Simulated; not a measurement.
# Pulling apart: 1-atom Al bridge, between Al (111) faces with pyramids, part 2 of 3

Aim: conductance and force as the electrodes are drawn apart.

DFT PBE, plane waves, PAW; relaxation of a junction, electrodes held but for their tips (the session's first sound run).

So far, conductance of the junction (G₀): step 3 (transmission between the leads, displacement 0 Å) 1.01; step 5 (displacement 0.3 Å) 1.10.

### 7. The open system, displacement 0.6 Å

This step: DFT PBE, plane waves, PAW; transmission of a junction between electrodes.

Input file input.yaml:

```yaml
crystal:
  lattice:
    - [8.570134188, 0.0, 0.0]
    - [4.285067094, 7.4219539206, 0.0]
    - [0.0, 0.0, 26.4079869883]
  atoms:
    - { symbol: Al, position: [0.722222222, 0.722222222, 0.0] }
    - { symbol: Al, position: [0.722222222, 0.055555556, 0.0] }
    - { symbol: Al, position: [0.722222222, 0.388888889, 0.0] }
    - { symbol: Al, position: [0.055555556, 0.722222222, 0.0] }
    - { symbol: Al, position: [0.055555556, 0.055555556, 0.0] }
    - { symbol: Al, position: [0.055555556, 0.388888889, 0.0] }
    - { symbol: Al, position: [0.388888889, 0.722222222, 0.0] }
    - { symbol: Al, position: [0.388888889, 0.055555556, 0.0] }
[... 51 atom lines left out ...]
    - { symbol: Al, position: [0.944444444, 0.277777778, 0.911674635] }
    - { symbol: Al, position: [0.277777778, 0.611111111, 0.911674635] }
    - { symbol: Al, position: [0.277777778, 0.944444444, 0.911674635] }
    - { symbol: Al, position: [0.277777778, 0.277777778, 0.911674635] }
kpoints:
  mp_grid: { grid: [4, 4, 1] }
scf:
  occupations: { method: fermi_dirac, width: 0.1 }
hamiltonian:
  xc: pbe
output:
  transmission:
    leads: [[54, 0]]
    e_range: [-0.42, 0.42]
    de: 0.035
    kmesh: [4, 4]
  write_potential: true
  write_density: true
  volumetric_format: npy
```

On the command line:

```console
> dft run input.yaml --threads 16 --pin off --max-ram 61440MiB --backend cuda --events-out ev --progress --plain --runs-dir out --max-vram 78GiB
```

Wall time 85 s (1 × NVIDIA GB200 with 16 threads of Arm Neoverse V2, shared host); peak memory 6.6 GiB.

The conductance is 1.09 G₀. The conductance is 0.99 times that of the last run that gave one. The lead's Hamiltonian steps by 27.2 meV, which the program calls too much for a lead. The largest term of the program's error estimate is 31 %, from the steps of its leads' Hamiltonians or their offsets.

### 8. Relaxation of the scattering region, displacement 0.9 Å

This step: DFT PBE, plane waves, PAW; relaxation of a junction, electrodes held but for their tips.

The electrodes are moved to a displacement of 0.9 Å, starting from the last relaxed geometry, with the added length put in thirds behind each tip atom and into one gap between the tips; the free atoms then relax.

The cell differs from the one that the last finished run ended in (c 26.408 → 26.708 Å).

Input file input.yaml:

```yaml
crystal:
  lattice:
    - [8.570134188, 0.0, 0.0]
    - [4.285067094, 7.4219539206, 0.0]
    - [0.0, 0.0, 26.7079869883]
  atoms:
    - { symbol: Al, position: [0.722222222, 0.722222222, 0.0] }
    - { symbol: Al, position: [0.722222222, 0.055555556, 0.0] }
    - { symbol: Al, position: [0.722222222, 0.388888889, 0.0] }
    - { symbol: Al, position: [0.055555556, 0.722222222, 0.0] }
    - { symbol: Al, position: [0.055555556, 0.055555556, 0.0] }
    - { symbol: Al, position: [0.055555556, 0.388888889, 0.0] }
    - { symbol: Al, position: [0.388888889, 0.722222222, 0.0] }
    - { symbol: Al, position: [0.388888889, 0.055555556, 0.0] }
[... 51 atom lines left out ...]
    - { symbol: Al, position: [0.944444444, 0.277777778, 0.912666758] }
    - { symbol: Al, position: [0.277777778, 0.611111111, 0.912666758] }
    - { symbol: Al, position: [0.277777778, 0.944444444, 0.912666758] }
    - { symbol: Al, position: [0.277777778, 0.277777778, 0.912666758] }
kpoints:
  mp_grid: { grid: [2, 2, 1] }
scf:
  occupations: { method: fermi_dirac, width: 0.1 }
hamiltonian:
  xc: pbe
relax:
  constraints:
    - { sites: [0, 1, 2, 3, 4, 5, 6, 7, 8, 9, 10, 11, 12, 13, 14, 15, 16, 17, 18, 19, 20, 21, 22, 23, 24, 25, 26, 36, 37, 38, 39, 40, 41, 42, 43, 44, 45, 46, 47, 48, 49, 50, 51, 52, 53, 54, 55, 56, 57, 58, 59, 60, 61, 62] }
  f_tol: 0.05
  max_steps: 45
```

The job ended after 2.3 s (1 × NVIDIA GB200 with 16 threads; peak memory 1.3 GiB).

The steps of the relaxation:

| step | energy less that of the first step (eV) | largest force component (eV/Å) |
| --- | --- | --- |
| 1 | 0.0000 | 0.4526 |
| 2 | -0.0303 | 0.1688 |
| 3 | -0.0382 | 0.0293 |

The atoms that moved most (Å):

| atom | dx | dy | dz | length |
| --- | --- | --- | --- | --- |
| Al31 | 0.000 | 0.000 | -0.099 | 0.099 |
| Al33 | 0.000 | 0.000 | 0.088 | 0.088 |
| Al32 | -0.004 | 0.000 | -0.011 | 0.012 |

The largest force component on a free atom ends at 0.029 eV/Å, under the limit of 0.05. The apex atoms end 6.37 Å apart, and their nearest bridge atoms lie at 3.08 Å (Al–Al) and 3.29 Å (Al–Al).

### 9. Transmission, displacement 0.9 Å

This step: DFT PBE, plane waves, PAW; transmission of a junction between electrodes.

Changes to input.yaml since step 8:

```diff
@@ -33,11 +33,11 @@
     - { symbol: Al, position: [0.611111111, 0.611111111, 0.174666484] }
-    - { symbol: Al, position: [0.38891982, 0.388907636, 0.256389348] }
-    - { symbol: Al, position: [0.722182728, 0.38891467, 0.256389807] }
-    - { symbol: Al, position: [0.38892326, 0.722177703, 0.256389584] }
-    - { symbol: Al, position: [0.500015163, 0.500000191, 0.340299461] }
-    - { symbol: Al, position: [0.500612262, 0.500000538, 0.452144411] }
-    - { symbol: Al, position: [0.500045023, 0.499999912, 0.571784158] }
-    - { symbol: Al, position: [0.611002596, 0.610991927, 0.656169019] }
-    - { symbol: Al, position: [0.278026836, 0.610991991, 0.656167152] }
-    - { symbol: Al, position: [0.611002668, 0.278016117, 0.65616812] }
+    - { symbol: Al, position: [0.3888950595, 0.3888915257, 0.2563469779] }
+    - { symbol: Al, position: [0.7222160551, 0.3888937929, 0.2563472648] }
+    - { symbol: Al, position: [0.3888962183, 0.7222147379, 0.2563471199] }
+    - { symbol: Al, position: [0.5000015484, 0.5000000038, 0.3366003996] }
+    - { symbol: Al, position: [0.5001708554, 0.5000001407, 0.4517370688] }
+    - { symbol: Al, position: [0.5000128632, 0.4999999803, 0.5750609836] }
+    - { symbol: Al, position: [0.61097041, 0.6109673277, 0.656158702] }
+    - { symbol: Al, position: [0.2780686517, 0.6109671092, 0.6561580288] }
+    - { symbol: Al, position: [0.6109702497, 0.2780654586, 0.6561583512] }
     - { symbol: Al, position: [0.388888889, 0.388888889, 0.738000274] }
@@ -70,3 +70,3 @@
 kpoints:
-  mp_grid: { grid: [2, 2, 1] }
+  mp_grid: { grid: [4, 4, 1] }
 scf:
@@ -75,6 +75,10 @@
   xc: pbe
-relax:
-  constraints:
-    - { sites: [0, 1, 2, 3, 4, 5, 6, 7, 8, 9, 10, 11, 12, 13, 14, 15, 16, 17, 18, 19, 20, 21, 22, 23, 24, 25, 26, 36, 37, 38, 39, 40, 41, 42, 43, 44, 45, 46, 47, 48, 49, 50, 51, 52, 53, 54, 55, 56, 57, 58, 59, 60, 61, 62] }
-  f_tol: 0.05
-  max_steps: 45
+output:
+  transmission:
+    leads: [[54, 0]]
+    e_range: [-0.42, 0.42]
+    de: 0.035
+    kmesh: [4, 4]
+  write_potential: true
+  write_density: true
+  volumetric_format: npy
```

Wall time 83 s (1 × NVIDIA GB200 with 16 threads); peak memory 7.4 GiB.

The conductance is 0.987 G₀. The conductance is 0.91 times that of the last run that gave one. The lead's Hamiltonian steps by 26.3 meV, which the program calls too much for a lead. The largest term of the program's error estimate is over 1000 %, from the steps of its leads' Hamiltonians or their offsets.

### 10. Relaxation of the scattering region, displacement 1.2 Å

This step: DFT PBE, plane waves, PAW; relaxation of a junction, electrodes held but for their tips.

The electrodes are moved to a displacement of 1.2 Å, starting from the last relaxed geometry, with the added length put in thirds behind each tip atom and into one gap between the tips; the free atoms then relax.

The cell differs from the one that the last finished run ended in (c 26.708 → 27.008 Å).

Input file input.yaml:

```yaml
crystal:
  lattice:
    - [8.570134188, 0.0, 0.0]
    - [4.285067094, 7.4219539206, 0.0]
    - [0.0, 0.0, 27.0079869883]
  atoms:
    - { symbol: Al, position: [0.722222222, 0.722222222, 0.0] }
    - { symbol: Al, position: [0.722222222, 0.055555556, 0.0] }
    - { symbol: Al, position: [0.722222222, 0.388888889, 0.0] }
    - { symbol: Al, position: [0.055555556, 0.722222222, 0.0] }
    - { symbol: Al, position: [0.055555556, 0.055555556, 0.0] }
    - { symbol: Al, position: [0.055555556, 0.388888889, 0.0] }
    - { symbol: Al, position: [0.388888889, 0.722222222, 0.0] }
    - { symbol: Al, position: [0.388888889, 0.055555556, 0.0] }
[... 51 atom lines left out ...]
    - { symbol: Al, position: [0.944444444, 0.277777778, 0.91363684] }
    - { symbol: Al, position: [0.277777778, 0.611111111, 0.91363684] }
    - { symbol: Al, position: [0.277777778, 0.944444444, 0.91363684] }
    - { symbol: Al, position: [0.277777778, 0.277777778, 0.91363684] }
kpoints:
  mp_grid: { grid: [2, 2, 1] }
scf:
  occupations: { method: fermi_dirac, width: 0.1 }
hamiltonian:
  xc: pbe
relax:
  constraints:
    - { sites: [0, 1, 2, 3, 4, 5, 6, 7, 8, 9, 10, 11, 12, 13, 14, 15, 16, 17, 18, 19, 20, 21, 22, 23, 24, 25, 26, 36, 37, 38, 39, 40, 41, 42, 43, 44, 45, 46, 47, 48, 49, 50, 51, 52, 53, 54, 55, 56, 57, 58, 59, 60, 61, 62] }
  f_tol: 0.05
  max_steps: 45
```

Elapsed: 3.5 s, on 1 × NVIDIA GB200 with 16 threads; peak memory 1.3 GiB; 11 s of CPU time.

The largest force component on a free atom ends at 0.033 eV/Å, under the limit of 0.05. The apex atoms end 6.77 Å apart, and their nearest bridge atoms lie at 2.83 Å (Al–Al) and 3.94 Å (Al–Al).

### 11. The open system, displacement 1.2 Å

This step: DFT PBE, plane waves, PAW; transmission of a junction between electrodes.

Changes to input.yaml since step 10:

```diff
@@ -33,11 +33,11 @@
     - { symbol: Al, position: [0.611111111, 0.611111111, 0.172726319] }
-    - { symbol: Al, position: [0.388895059, 0.388891526, 0.25349952] }
-    - { symbol: Al, position: [0.722216055, 0.388893793, 0.253499804] }
-    - { symbol: Al, position: [0.388896218, 0.722214738, 0.253499661] }
-    - { symbol: Al, position: [0.500001548, 0.500000004, 0.33656411] }
-    - { symbol: Al, position: [0.500170855, 0.500000141, 0.450421861] }
-    - { symbol: Al, position: [0.500012863, 0.49999998, 0.576078524] }
-    - { symbol: Al, position: [0.61097041, 0.610967328, 0.659978031] }
-    - { symbol: Al, position: [0.278068652, 0.610967109, 0.659977365] }
-    - { symbol: Al, position: [0.61097025, 0.278065459, 0.659977684] }
+    - { symbol: Al, position: [0.3881556023, 0.3881566583, 0.2529120628] }
+    - { symbol: Al, position: [0.723687047, 0.3881557545, 0.2529122086] }
+    - { symbol: Al, position: [0.3881550341, 0.7236874148, 0.2529121455] }
+    - { symbol: Al, position: [0.5000008887, 0.4999998722, 0.329898714] }
+    - { symbol: Al, position: [0.4999599016, 0.4999999493, 0.434780559] }
+    - { symbol: Al, position: [0.49999796, 0.5000001522, 0.5807205559] }
+    - { symbol: Al, position: [0.6113826977, 0.6113833926, 0.6602743605] }
+    - { symbol: Al, position: [0.2772337108, 0.6113830228, 0.6602744881] }
+    - { symbol: Al, position: [0.6113826315, 0.2772338171, 0.6602744375] }
     - { symbol: Al, position: [0.388888889, 0.388888889, 0.740910521] }
@@ -70,3 +70,3 @@
 kpoints:
-  mp_grid: { grid: [2, 2, 1] }
+  mp_grid: { grid: [4, 4, 1] }
 scf:
@@ -75,6 +75,10 @@
   xc: pbe
-relax:
-  constraints:
-    - { sites: [0, 1, 2, 3, 4, 5, 6, 7, 8, 9, 10, 11, 12, 13, 14, 15, 16, 17, 18, 19, 20, 21, 22, 23, 24, 25, 26, 36, 37, 38, 39, 40, 41, 42, 43, 44, 45, 46, 47, 48, 49, 50, 51, 52, 53, 54, 55, 56, 57, 58, 59, 60, 61, 62] }
-  f_tol: 0.05
-  max_steps: 45
+output:
+  transmission:
+    leads: [[54, 0]]
+    e_range: [-0.42, 0.42]
+    de: 0.035
+    kmesh: [4, 4]
+  write_potential: true
+  write_density: true
+  volumetric_format: npy
```

Run time: 86 s. Hardware: 1 × NVIDIA GB200 with 16 threads; peak memory 7.1 GiB.

The conductance is 0.590 G₀. The conductance is 0.60 times that of the last run that gave one. The lead's Hamiltonian steps by 25.3 meV, which the program calls too much for a lead. The largest term of the program's error estimate is 14 %, from the k-mesh.

### 12. Relaxing the junction, displacement 1.5 Å

This step: DFT PBE, plane waves, PAW; relaxation of a junction, electrodes held but for their tips.

The electrodes are moved to a displacement of 1.5 Å, starting from the last relaxed geometry, with the added length put in thirds behind each tip atom and into one gap between the tips; the free atoms then relax.

The cell differs from the one that the last finished run ended in (c 27.008 → 27.308 Å).

Input file input.yaml:

```yaml
crystal:
  lattice:
    - [8.570134188, 0.0, 0.0]
    - [4.285067094, 7.4219539206, 0.0]
    - [0.0, 0.0, 27.3079869883]
  atoms:
    - { symbol: Al, position: [0.722222222, 0.722222222, 0.0] }
    - { symbol: Al, position: [0.722222222, 0.055555556, 0.0] }
    - { symbol: Al, position: [0.722222222, 0.388888889, 0.0] }
    - { symbol: Al, position: [0.055555556, 0.722222222, 0.0] }
    - { symbol: Al, position: [0.055555556, 0.055555556, 0.0] }
    - { symbol: Al, position: [0.055555556, 0.388888889, 0.0] }
    - { symbol: Al, position: [0.388888889, 0.722222222, 0.0] }
    - { symbol: Al, position: [0.388888889, 0.055555556, 0.0] }
[... 51 atom lines left out ...]
    - { symbol: Al, position: [0.944444444, 0.277777778, 0.914585608] }
    - { symbol: Al, position: [0.277777778, 0.611111111, 0.914585608] }
    - { symbol: Al, position: [0.277777778, 0.944444444, 0.914585608] }
    - { symbol: Al, position: [0.277777778, 0.277777778, 0.914585608] }
kpoints:
  mp_grid: { grid: [2, 2, 1] }
scf:
  occupations: { method: fermi_dirac, width: 0.1 }
hamiltonian:
  xc: pbe
relax:
  constraints:
    - { sites: [0, 1, 2, 3, 4, 5, 6, 7, 8, 9, 10, 11, 12, 13, 14, 15, 16, 17, 18, 19, 20, 21, 22, 23, 24, 25, 26, 36, 37, 38, 39, 40, 41, 42, 43, 44, 45, 46, 47, 48, 49, 50, 51, 52, 53, 54, 55, 56, 57, 58, 59, 60, 61, 62] }
  f_tol: 0.05
  max_steps: 45
```

The job ended after 2.5 s (1 × NVIDIA GB200 with 16 threads; peak memory 1.4 GiB).

The largest force component on a free atom ends at 0.024 eV/Å, under the limit of 0.05. The apex atoms end 7.12 Å apart, and their nearest bridge atoms lie at 2.77 Å (Al–Al) and 4.35 Å (Al–Al).

### 13. Transmission between the leads, displacement 1.5 Å

This step: DFT PBE, plane waves, PAW; transmission of a junction between electrodes.

Changes to input.yaml since step 12:

```diff
@@ -33,11 +33,11 @@
     - { symbol: Al, position: [0.611111111, 0.611111111, 0.170828783] }
-    - { symbol: Al, position: [0.388155602, 0.388156658, 0.250133622] }
-    - { symbol: Al, position: [0.723687047, 0.388155755, 0.250133766] }
-    - { symbol: Al, position: [0.388155034, 0.723687415, 0.250133704] }
-    - { symbol: Al, position: [0.500000889, 0.499999872, 0.329936446] }
-    - { symbol: Al, position: [0.499959902, 0.499999949, 0.43366608] }
-    - { symbol: Al, position: [0.49999796, 0.500000152, 0.581664742] }
-    - { symbol: Al, position: [0.611382698, 0.611383393, 0.664006517] }
-    - { symbol: Al, position: [0.277233711, 0.611383023, 0.664006644] }
-    - { symbol: Al, position: [0.611382632, 0.277233817, 0.664006594] }
+    - { symbol: Al, position: [0.3879945608, 0.3879952729, 0.2497396985] }
+    - { symbol: Al, position: [0.7240091568, 0.3879950043, 0.2497401207] }
+    - { symbol: Al, position: [0.3879944332, 0.7240095864, 0.249739959] }
+    - { symbol: Al, position: [0.4999936294, 0.4999994284, 0.3251824594] }
+    - { symbol: Al, position: [0.4999915227, 0.5000000747, 0.4265087698] }
+    - { symbol: Al, position: [0.4999992417, 0.5000000949, 0.5858778404] }
+    - { symbol: Al, position: [0.6116382146, 0.611638407, 0.6642937082] }
+    - { symbol: Al, position: [0.2767228191, 0.6116385325, 0.6642937477] }
+    - { symbol: Al, position: [0.6116382772, 0.2767231394, 0.6642937159] }
     - { symbol: Al, position: [0.388888889, 0.388888889, 0.743756825] }
@@ -70,3 +70,3 @@
 kpoints:
-  mp_grid: { grid: [2, 2, 1] }
+  mp_grid: { grid: [4, 4, 1] }
 scf:
@@ -75,6 +75,10 @@
   xc: pbe
-relax:
-  constraints:
-    - { sites: [0, 1, 2, 3, 4, 5, 6, 7, 8, 9, 10, 11, 12, 13, 14, 15, 16, 17, 18, 19, 20, 21, 22, 23, 24, 25, 26, 36, 37, 38, 39, 40, 41, 42, 43, 44, 45, 46, 47, 48, 49, 50, 51, 52, 53, 54, 55, 56, 57, 58, 59, 60, 61, 62] }
-  f_tol: 0.05
-  max_steps: 45
+output:
+  transmission:
+    leads: [[54, 0]]
+    e_range: [-0.42, 0.42]
+    de: 0.035
+    kmesh: [4, 4]
+  write_potential: true
+  write_density: true
+  volumetric_format: npy
```

It took 39 s on 1 × NVIDIA GB200 with 16 threads; peak memory 4.7 GiB.

The conductance is 0.344 G₀. The conductance is 0.58 times that of the last run that gave one. The lead's Hamiltonian steps by 24.5 meV, which the program lets pass, though it counts in the error estimate. The largest term of the program's error estimate is 66 %, from the steps of its leads' Hamiltonians or their offsets.

### 14. Relaxation of the scattering region, displacement 1.9 Å

This step: DFT PBE, plane waves, PAW; relaxation of a junction, electrodes held but for their tips.

The electrodes are moved to a displacement of 1.9 Å, starting from the last relaxed geometry, with the added length put in thirds behind each tip atom and into one gap between the tips; the free atoms then relax.

The cell differs from the one that the last finished run ended in (c 27.308 → 27.708 Å).

Input file input.yaml:

```yaml
crystal:
  lattice:
    - [8.570134188, 0.0, 0.0]
    - [4.285067094, 7.4219539206, 0.0]
    - [0.0, 0.0, 27.7079869883]
  atoms:
    - { symbol: Al, position: [0.722222222, 0.722222222, 0.0] }
    - { symbol: Al, position: [0.722222222, 0.055555556, 0.0] }
    - { symbol: Al, position: [0.722222222, 0.388888889, 0.0] }
    - { symbol: Al, position: [0.055555556, 0.722222222, 0.0] }
    - { symbol: Al, position: [0.055555556, 0.055555556, 0.0] }
    - { symbol: Al, position: [0.055555556, 0.388888889, 0.0] }
    - { symbol: Al, position: [0.388888889, 0.722222222, 0.0] }
    - { symbol: Al, position: [0.388888889, 0.055555556, 0.0] }
[... 51 atom lines left out ...]
    - { symbol: Al, position: [0.944444444, 0.277777778, 0.915818673] }
    - { symbol: Al, position: [0.277777778, 0.611111111, 0.915818673] }
    - { symbol: Al, position: [0.277777778, 0.944444444, 0.915818673] }
    - { symbol: Al, position: [0.277777778, 0.277777778, 0.915818673] }
kpoints:
  mp_grid: { grid: [2, 2, 1] }
scf:
  occupations: { method: fermi_dirac, width: 0.1 }
hamiltonian:
  xc: pbe
relax:
  constraints:
    - { sites: [0, 1, 2, 3, 4, 5, 6, 7, 8, 9, 10, 11, 12, 13, 14, 15, 16, 17, 18, 19, 20, 21, 22, 23, 24, 25, 26, 36, 37, 38, 39, 40, 41, 42, 43, 44, 45, 46, 47, 48, 49, 50, 51, 52, 53, 54, 55, 56, 57, 58, 59, 60, 61, 62] }
  f_tol: 0.05
  max_steps: 45
```

It took 2.1 s on 1 × NVIDIA GB200 with 16 threads; peak memory 1.3 GiB; 5.8 s of CPU time.

The largest force component on a free atom ends at 0.036 eV/Å, under the limit of 0.05. The apex atoms end 7.57 Å apart, and their nearest bridge atoms lie at 2.73 Å (Al–Al) and 4.84 Å (Al–Al).

(Continued in part 3 of 3.)

[Logs are printed without paths, hosts, clocks, repeated set-up lines and the standing remarks that a program may print on its own settings, such as how far it seeks lower states.]

[Hosts, paths, dates, database ids (printed as entryN), source tags and the programs' standing remarks are cut or masked in the printed files.]
